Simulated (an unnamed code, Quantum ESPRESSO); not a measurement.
# Rh(100), 5 layers, one monolayer of S on top sites: vacuum level and surface dipole, part 4 of 6

How much energy does it take to lift an electron out of Rh(100), 5 layers, one monolayer of S on top sites, and how far do the settings matter?

Quantum ESPRESSO 7.5; plane-wave DFT, PBE, GBRV ultrasoft pseudopotentials; geometry and cross-check by the unnamed code with PAW datasets.

So far. Step 6 (Density by pp.x): The density integrates to 81.000 electrons, as the 81 of the input ask. Step 7 (Projections on atomic orbitals): The atomic orbitals miss 0.1 % of the occupied states; for empty states the projections can miss much more.

**8. Self-consistent run: open boundaries by the effective screening medium**

Open boundaries by another road: assume_isolated = 'esm' with bc1, the slab centred on z = 0.

esm.in

```
&control
  prefix = 'esm'
  outdir = './out'
  pseudo_dir = './pseudo'
  calculation = 'scf'
  tprnfor = .true.
/
&system
  ibrav = 0
  nat = 6
  ntyp = 2
  ecutwfc = 40
  ecutrho = 200
  occupations = 'smearing'
  smearing = 'mv'
  degauss = 0.02
  assume_isolated = 'esm'
  esm_bc = 'bc1'
/
&electrons
  conv_thr = 1e-07
  mixing_beta = 0.4
  electron_maxstep = 120
  mixing_mode = 'local-TF'
/
ATOMIC_SPECIES
  Rh  102.9055  rh_pbe_v1.4.uspp.F.UPF
  S   32.0600  s_pbe_v1.4.uspp.F.UPF
CELL_PARAMETERS angstrom
  2.68700576850000 0.00000000000000 0.00000000000000
  0.00000000000000 2.68700576850000 0.00000000000000
  0.00000000000000 0.00000000000000 26.60000000000000
ATOMIC_POSITIONS crystal
  Rh  0.000000000000 0.000000000000 -0.185982623523
  Rh  0.500000000000 0.500000000000 -0.114554052123
  Rh  0.000000000000 0.000000000000 -0.043125480723
  Rh  0.500000000000 0.500000000000 0.029824645606
  Rh  0.000000000000 0.000000000000 0.102786210192
  S   0.000000000000 0.000000000000 0.185982623523
K_POINTS automatic
  10 10 1 0 0 0
```

Command:

```bash
$ OMP_NUM_THREADS=1 mpirun -n 4 pw.x -nk 4 -in esm.in > esm.out
```

The program printed:

```text
[banner, memory and clock lines left out]
Program PWSCF v.7.5 starts
[citation notice left out]

[...]
Message from routine setup:
[...]
bravais-lattice index     =            0
     lattice parameter (alat)  =       5.0777  a.u.
     unit-cell volume          =    1296.0311 (a.u.)^3
     number of atoms/cell      =            6
     number of atomic types    =            2
     number of electrons       =        81.00
     number of Kohn-Sham states=           49
     kinetic-energy cutoff     =      40.0000  Ry
     charge density cutoff     =     200.0000  Ry
     scf convergence threshold =      1.0E-07
     mixing beta               =       0.4000
     number of iterations used =            8  local-TF  mixing
     Exchange-correlation=  SLA  PW   PBX  PBC
                           (   1   4   3   4   0   0   0)

     Effective Screening Medium Method
     Boundary Conditions: Vacuum-Slab-Vacuum
     total charge in unit cell        =   0.0000
     grid points for fit at edges     =        4

[...]
PseudoPot. # 1 for Rh read from file:
     ./pseudo/rh_pbe_v1.4.uspp.F.UPF
     Pseudo is Ultrasoft + core correction, Zval = 15.0
     Generated by new atomic code, or converted to UPF format
     Using radial grid of  969 points,  7 beta functions with:
                l(1) =   0
                l(2) =   0
                l(3) =   1
                l(4) =   1
                l(5) =   2
                l(6) =   2
                l(7) =   2
     Q(r) pseudized with  8 coefficients,  rinner =    1.200   1.200   1.200
                                                       1.200   1.200

     PseudoPot. # 2 for S  read from file:
     ./pseudo/s_pbe_v1.4.uspp.F.UPF
     Pseudo is Ultrasoft + core correction, Zval =  6.0
     Generated by new atomic code, or converted to UPF format
     Using radial grid of  907 points,  6 beta functions with:
                l(1) =   0
                l(2) =   0
                l(3) =   1
                l(4) =   1
                l(5) =   2
                l(6) =   2
     Q(r) pseudized with  8 coefficients,  rinner =    1.300   1.300   1.300
                                                       1.300   1.300

     atomic species   valence    mass     pseudopotential
     Rh               15.00   102.90550     Rh( 1.00)
     S                 6.00    32.06000     S ( 1.00)

      8 Sym. Ops. (no inversion) found

[...]
number of k points=    21  Marzari-Vanderbilt smearing, width (Ry)=  0.0200
[...]
Dense  grid:    62047 G-vectors     FFT dimensions: (  24,  24, 240)

     Smooth grid:    44311 G-vectors     FFT dimensions: (  24,  24, 216)

     Initial potential from superposition of free atoms

     starting charge      78.4995, renormalised to      81.0000

     negative rho (up, down):  2.822E-01 0.000E+00
     Starting wfcs are   64 randomized atomic wfcs

     Self-consistent Calculation

     iteration #  1     ecut=    40.00 Ry     beta= 0.40
     Davidson diagonalization with overlap
     c_bands:  2 eigenvalues not converged
     c_bands:  2 eigenvalues not converged
     c_bands:  3 eigenvalues not converged
     c_bands:  2 eigenvalues not converged
     c_bands:  3 eigenvalues not converged
     ethr =  1.00E-02,  avg # of iterations = 14.0

     negative rho (up, down):  3.442E-01 0.000E+00

     total energy              =    -872.78847409 Ry
     estimated scf accuracy    <     595.57798854 Ry

     iteration #  2     ecut=    40.00 Ry     beta= 0.40
[...]
negative rho (up, down):  3.463E-01 0.000E+00

[...]
total energy              =    -877.01077298 Ry
     estimated scf accuracy    <      83.64146905 Ry

     iteration #  3     ecut=    40.00 Ry     beta= 0.40
[...]
negative rho (up, down):  3.972E-01 0.000E+00

[...]
total energy              =    -869.89437516 Ry
     estimated scf accuracy    <      50.42869390 Ry

     iteration #  4     ecut=    40.00 Ry     beta= 0.40
[...]
c_bands:  2 eigenvalues not converged
     c_bands:  1 eigenvalues not converged
     c_bands:  5 eigenvalues not converged
     c_bands:  4 eigenvalues not converged
     c_bands:  4 eigenvalues not converged
     c_bands:  2 eigenvalues not converged
[...]
negative rho (up, down):  3.246E-01 0.000E+00

[...]
total energy              =    -870.22879839 Ry
     estimated scf accuracy    <    1084.95438409 Ry

     iteration #  5     ecut=    40.00 Ry     beta= 0.40
[...]
negative rho (up, down):  3.248E-01 0.000E+00

[...]
total energy              =    -881.16869275 Ry
     estimated scf accuracy    <      62.03189360 Ry

     iteration #  6     ecut=    40.00 Ry     beta= 0.40
[...]
negative rho (up, down):  3.220E-01 0.000E+00

[...]
total energy              =    -882.00180122 Ry
     estimated scf accuracy    <      61.89797720 Ry

[...]
iteration # 74     ecut=    40.00 Ry     beta= 0.40
[...]
negative rho (up, down):  2.913E-01 0.000E+00

[...]
total energy              =    -879.99239498 Ry
     estimated scf accuracy    <       0.00000012 Ry

     iteration # 75     ecut=    40.00 Ry     beta= 0.40
[...]
negative rho (up, down):  2.913E-01 0.000E+00

[...]
total energy              =    -879.99239116 Ry
     estimated scf accuracy    <       0.00000010 Ry

     iteration # 76     ecut=    40.00 Ry     beta= 0.40
[...]
negative rho (up, down):  2.913E-01 0.000E+00

[...]
total energy              =    -879.99239213 Ry
     estimated scf accuracy    <       0.00000010 Ry

     iteration # 77     ecut=    40.00 Ry     beta= 0.40
[...]
negative rho (up, down):  2.913E-01 0.000E+00

[...]
End of self-consistent calculation

          k = 0.0000 0.0000 0.0000 (  5501 PWs)   bands (ev):

   -52.0550 -51.8985 -51.7088 -51.6830 -51.6830 -51.5669 -51.5669 -51.4920
   -51.4734 -51.4734 -51.2458 -51.2458 -51.0544 -51.0338 -51.0338 -20.0247
   -12.5593 -11.5338 -11.0997 -10.7367 -10.4091 -10.3062 -10.1465  -9.9744
    -9.4152  -8.7060  -8.2856  -7.8336  -7.8336  -7.1878  -7.1878  -6.7680
    -6.4663  -6.2624  -6.2624  -6.2261  -5.8634  -5.4773  -5.2304  -5.2304
    -5.0399  -4.8048  -4.6461  -4.4858  -4.3931  -4.3931  -2.9060  -2.8455
    -2.8455

          k = 0.0000 0.1000 0.0000 (  5505 PWs)   bands (ev):

   -52.0429 -51.9017 -51.7542 -51.6847 -51.6757 -51.6037 -51.5638 -51.5145
   -51.4814 -51.4722 -51.2795 -51.2440 -51.0705 -51.0500 -51.0314 -19.8763
   -12.3092 -11.3348 -10.9291 -10.5560 -10.2440 -10.1636  -9.9946  -9.8127
    -9.2718  -8.6204  -8.1682  -7.9159  -7.7712  -7.4758  -7.2161  -7.1422
    -6.6033  -6.4591  -6.2463  -6.1267  -5.9336  -5.6309  -5.5867  -5.4116
    -5.2022  -4.9403  -4.8208  -4.6268  -4.3058  -4.0530  -3.6252  -2.7616
    -1.9445

[...]
the Fermi energy is    -5.1004 ev

!    total energy              =    -879.99239258 Ry
     estimated scf accuracy    <       0.00000007 Ry
     smearing contrib. (-TS)   =      -0.00007101 Ry
     internal energy E=F+TS    =    -879.99232157 Ry

     The total energy is F=E-TS. E is the sum of the following terms:
     one-electron contribution =   21322.78019911 Ry
     hartree contribution      =  -10665.17158235 Ry
     xc contribution           =    -157.98807538 Ry
     ewald contribution        =  -11379.61286294 Ry

     convergence has been achieved in  77 iterations

     negative rho (up, down):  2.913E-01 0.000E+00

     Forces acting on atoms (cartesian axes, Ry/au):

     atom    1 type  1   force =     0.00000000    0.00000000    0.01150567
     atom    2 type  1   force =     0.00000000    0.00000000   -0.02157447
     atom    3 type  1   force =     0.00000000    0.00000000    0.00967147
     atom    4 type  1   force =     0.00000000    0.00000000    0.00161827
     atom    5 type  1   force =     0.00000000    0.00000000   -0.00185654
     atom    6 type  2   force =     0.00000000    0.00000000    0.00061490

     Total force =     0.026416     Total SCF correction =     0.001954

[...]
```

Numbers from this step:

- Fermi energy: -5.100 eV
- vacuum line at the lower end of the cell, over the Fermi level: 5.087 eV
- vacuum line at the upper end of the cell, over the Fermi level: 5.114 eV

The potential energy, planar mean oscillates, so the rows of the table below give means over windows of 1.94 Å about each position, cut where the curve ends. Its maxima inside the range that stand out by 2 % of the span (Å: eV): -4.0: -3.03, -2.1: -3.32, -0.2: -2.83, 1.8: -2.80, 3.9: 1.13. Its minima: -5.0: -15.6, -3.0: -15.9, -1.1: -15.9, 0.8: -15.9, 2.8: -15.7, 5.0: -17.2.

Electrostatic potential energy of an electron; zero at the Fermi level. Potential energy, planar mean against z; means over each step:

```
 z (Å)  potential energy, planar mean (eV)
-12.33                                5.09
-10.39                                5.09
 -8.45                                5.07
 -6.51                                2.76
 -4.57                               -9.53
 -2.63                               -9.92
 -0.69                               -9.67
  1.25                               -9.61
  3.19                               -7.73
  5.13                               -7.42
  7.07                                4.87
  9.01                                5.11
 10.95                                5.11
 12.89                                5.11
```

The vacuum levels are read from the outermost 0.7 Å of the cell on either side.

The run needed 77 iterations to bring the estimated error under 1e-07 Ry; the largest force on any atom, held or free, is 0.55 eV/Å.

The upper level is 5.114 eV against 5.113 eV from the periodic run.

**9. Self-consistent run: PBEsol, GBRV ultrasoft**

Next, another level on the same atoms.

Level of this step: plane-wave DFT, PBEsol, GBRV ultrasoft pseudopotentials (Quantum ESPRESSO 7.5).

gbrv-pbesol.in, as its differences from the input of step 8:

```diff
@@ -1,3 +1,3 @@
 &control
-  prefix = 'esm'
+  prefix = 'gbrv-pbesol'
   outdir = './out'
@@ -26,4 +26,4 @@
 ATOMIC_SPECIES
-  Rh  102.9055  rh_pbe_v1.4.uspp.F.UPF
-  S   32.0600  s_pbe_v1.4.uspp.F.UPF
+  Rh  102.9055  rh_pbesol_v1.4.uspp.F.UPF
+  S   32.0600  s_pbesol_v1.4.uspp.F.UPF
 CELL_PARAMETERS angstrom
```

Command:

```bash
$ OMP_NUM_THREADS=1 mpirun -n 4 pw.x -nk 4 -in gbrv-pbesol.in > gbrv-pbesol.out
```

The program printed:

```text
[banner, memory and clock lines left out]
Program PWSCF v.7.5 starts
[citation notice left out]

[...]
Message from routine setup:
[...]
bravais-lattice index     =            0
     lattice parameter (alat)  =       5.0777  a.u.
     unit-cell volume          =    1296.0311 (a.u.)^3
     number of atoms/cell      =            6
     number of atomic types    =            2
     number of electrons       =        81.00
     number of Kohn-Sham states=           49
     kinetic-energy cutoff     =      40.0000  Ry
     charge density cutoff     =     200.0000  Ry
     scf convergence threshold =      1.0E-07
     mixing beta               =       0.4000
     number of iterations used =            8  local-TF  mixing
     Exchange-correlation= SLA  PW   PSX  PSC
                           (   1   4  10   8   0   0   0)

     Effective Screening Medium Method
     Boundary Conditions: Vacuum-Slab-Vacuum
     total charge in unit cell        =   0.0000
     grid points for fit at edges     =        4

[...]
PseudoPot. # 1 for Rh read from file:
     ./pseudo/rh_pbesol_v1.4.uspp.F.UPF
     Pseudo is Ultrasoft + core correction, Zval = 15.0
     Generated by new atomic code, or converted to UPF format
     Using radial grid of  969 points,  7 beta functions with:
                l(1) =   0
                l(2) =   0
                l(3) =   1
                l(4) =   1
                l(5) =   2
                l(6) =   2
                l(7) =   2
     Q(r) pseudized with  8 coefficients,  rinner =    1.200   1.200   1.200
                                                       1.200   1.200

     PseudoPot. # 2 for S  read from file:
     ./pseudo/s_pbesol_v1.4.uspp.F.UPF
     Pseudo is Ultrasoft + core correction, Zval =  6.0
     Generated by new atomic code, or converted to UPF format
     Using radial grid of  907 points,  6 beta functions with:
                l(1) =   0
                l(2) =   0
                l(3) =   1
                l(4) =   1
                l(5) =   2
                l(6) =   2
     Q(r) pseudized with  8 coefficients,  rinner =    1.300   1.300   1.300
                                                       1.300   1.300

     atomic species   valence    mass     pseudopotential
     Rh               15.00   102.90550     Rh( 1.00)
     S                 6.00    32.06000     S ( 1.00)

      8 Sym. Ops. (no inversion) found

[...]
number of k points=    21  Marzari-Vanderbilt smearing, width (Ry)=  0.0200
[...]
Dense  grid:    62047 G-vectors     FFT dimensions: (  24,  24, 240)

     Smooth grid:    44311 G-vectors     FFT dimensions: (  24,  24, 216)

     Initial potential from superposition of free atoms

     starting charge      78.4995, renormalised to      81.0000

     negative rho (up, down):  2.734E-01 0.000E+00
     Starting wfcs are   64 randomized atomic wfcs

     Self-consistent Calculation

     iteration #  1     ecut=    40.00 Ry     beta= 0.40
     Davidson diagonalization with overlap
     c_bands:  2 eigenvalues not converged
     c_bands:  3 eigenvalues not converged
     c_bands:  2 eigenvalues not converged
     ethr =  1.00E-02,  avg # of iterations = 11.2

     negative rho (up, down):  3.195E-01 0.000E+00

     total energy              =    -875.98620942 Ry
     estimated scf accuracy    <     565.54111247 Ry

     iteration #  2     ecut=    40.00 Ry     beta= 0.40
[...]
negative rho (up, down):  3.367E-01 0.000E+00

[...]
total energy              =    -876.43021370 Ry
     estimated scf accuracy    <     111.69155562 Ry

     iteration #  3     ecut=    40.00 Ry     beta= 0.40
[...]
negative rho (up, down):  3.324E-01 0.000E+00

[...]
total energy              =    -877.96719051 Ry
     estimated scf accuracy    <      57.88388704 Ry

     iteration #  4     ecut=    40.00 Ry     beta= 0.40
[...]
negative rho (up, down):  3.862E-01 0.000E+00

[...]
total energy              =    -873.86559611 Ry
     estimated scf accuracy    <      57.96972143 Ry

     iteration #  5     ecut=    40.00 Ry     beta= 0.40
[...]
c_bands:  3 eigenvalues not converged
     c_bands:  1 eigenvalues not converged
[...]
negative rho (up, down):  3.241E-01 0.000E+00

[...]
total energy              =    -879.83667886 Ry
     estimated scf accuracy    <     161.38124181 Ry

     iteration #  6     ecut=    40.00 Ry     beta= 0.40
[...]
negative rho (up, down):  3.255E-01 0.000E+00

[...]
total energy              =    -881.65219551 Ry
     estimated scf accuracy    <      31.58397024 Ry

[...]
iteration # 45     ecut=    40.00 Ry     beta= 0.40
[...]
negative rho (up, down):  2.828E-01 0.000E+00

[...]
total energy              =    -879.68400178 Ry
     estimated scf accuracy    <       0.00000449 Ry

     iteration # 46     ecut=    40.00 Ry     beta= 0.40
[...]
negative rho (up, down):  2.827E-01 0.000E+00

[...]
total energy              =    -879.68407952 Ry
     estimated scf accuracy    <       0.00000152 Ry

     iteration # 47     ecut=    40.00 Ry     beta= 0.40
[...]
negative rho (up, down):  2.827E-01 0.000E+00

[...]
total energy              =    -879.68409459 Ry
     estimated scf accuracy    <       0.00000018 Ry

     iteration # 48     ecut=    40.00 Ry     beta= 0.40
[...]
negative rho (up, down):  2.827E-01 0.000E+00

[...]
End of self-consistent calculation

          k = 0.0000 0.0000 0.0000 (  5501 PWs)   bands (ev):

   -52.0968 -51.9381 -51.7471 -51.7220 -51.7220 -51.6057 -51.6057 -51.5303
   -51.5124 -51.5124 -51.2801 -51.2801 -51.0968 -51.0736 -51.0736 -20.0957
   -12.7380 -11.6999 -11.2259 -10.8571 -10.5501 -10.4439 -10.2635 -10.0919
    -9.5284  -8.8151  -8.3927  -7.9388  -7.9388  -7.2860  -7.2860  -6.8655
    -6.5781  -6.3546  -6.3546  -6.3198  -5.9444  -5.5566  -5.3178  -5.3178
    -5.1144  -4.9375  -4.7186  -4.5593  -4.4770  -4.4770  -3.0318  -2.9096
    -2.9096

          k = 0.0000 0.1000 0.0000 (  5505 PWs)   bands (ev):

   -52.0845 -51.9414 -51.7928 -51.7240 -51.7145 -51.6423 -51.6025 -51.5536
   -51.5198 -51.5113 -51.3141 -51.2782 -51.1107 -51.0923 -51.0712 -19.9464
   -12.4873 -11.4989 -11.0546 -10.6763 -10.3822 -10.2958 -10.1145  -9.9330
    -9.3869  -8.7305  -8.2751  -8.0213  -7.8762  -7.5764  -7.3141  -7.2496
    -6.7038  -6.5508  -6.3326  -6.2314  -6.0168  -5.7146  -5.6913  -5.4920
    -5.3012  -5.0192  -4.8971  -4.7026  -4.3866  -4.1478  -3.7163  -2.8248
    -2.0465

[...]
the Fermi energy is    -5.1873 ev

!    total energy              =    -879.68406958 Ry
     estimated scf accuracy    <       0.00000009 Ry
     smearing contrib. (-TS)   =       0.00002941 Ry
     internal energy E=F+TS    =    -879.68409900 Ry

     The total energy is F=E-TS. E is the sum of the following terms:
     one-electron contribution =   21322.33784587 Ry
     hartree contribution      =  -10665.46891567 Ry
     xc contribution           =    -156.94016625 Ry
     ewald contribution        =  -11379.61286294 Ry

     convergence has been achieved in  48 iterations

     negative rho (up, down):  2.827E-01 0.000E+00

     Forces acting on atoms (cartesian axes, Ry/au):

     atom    1 type  1   force =     0.00000000    0.00000000    0.03097554
     atom    2 type  1   force =     0.00000000    0.00000000   -0.02185981
     atom    3 type  1   force =     0.00000000    0.00000000    0.00893826
     atom    4 type  1   force =     0.00000000    0.00000000    0.00206115
     atom    5 type  1   force =     0.00000000    0.00000000   -0.00708783
     atom    6 type  2   force =     0.00000000    0.00000000   -0.01282562

     Total force =     0.041668     Total SCF correction =     0.002104

[...]
```

Read from the output:

- free energy: -11968.7115 eV
- Fermi energy: -5.187 eV
- vacuum line at the lower end of the cell, over the Fermi level: 5.204 eV
- vacuum line at the upper end of the cell, over the Fermi level: 5.171 eV

The potential energy, planar mean oscillates, so the rows of the table below give means over windows of 1.94 Å about each position, cut where the curve ends. Its maxima inside the range that stand out by 2 % of the span (Å: eV): -4.0: -2.85, -2.1: -3.14, -0.2: -2.65, 1.8: -2.61, 3.9: 1.30. Its minima: -5.0: -15.6, -3.0: -15.8, -1.1: -15.9, 0.8: -15.9, 2.8: -15.7, 5.0: -17.4.

Electrostatic potential energy of an electron; zero at the Fermi level. Table of potential energy, planar mean by z; means over each step:

```
 z (Å)  potential energy, planar mean (eV)
-12.33                                5.20
-10.39                                5.20
 -8.45                                5.19
 -6.51                                2.89
 -4.57                               -9.43
 -2.63                               -9.81
 -0.69                               -9.56
  1.25                               -9.50
  3.19                               -7.62
  5.13                               -7.42
  7.07                                4.93
  9.01                                5.17
 10.95                                5.17
 12.89                                5.17
```

The upper face goes from 5.114 eV (PBE, GBRV) to 5.171 eV, a change of +0.057 eV.

[end of part 4 of 6]

[Logs are printed without paths, hosts, clocks, repeated set-up lines and the standing remarks that a program may print on its own settings, such as how far it seeks lower states.]

[Hosts, paths, dates, database ids (printed as entryN), source tags and the programs' standing remarks are cut or masked in the printed files.]

[Maps of the electrostatic potential energy from the unnamed code leave out the sawtooth potential of an applied field or a dipole correction, so their vacuum need not be flat; planar profiles and work functions include it.]
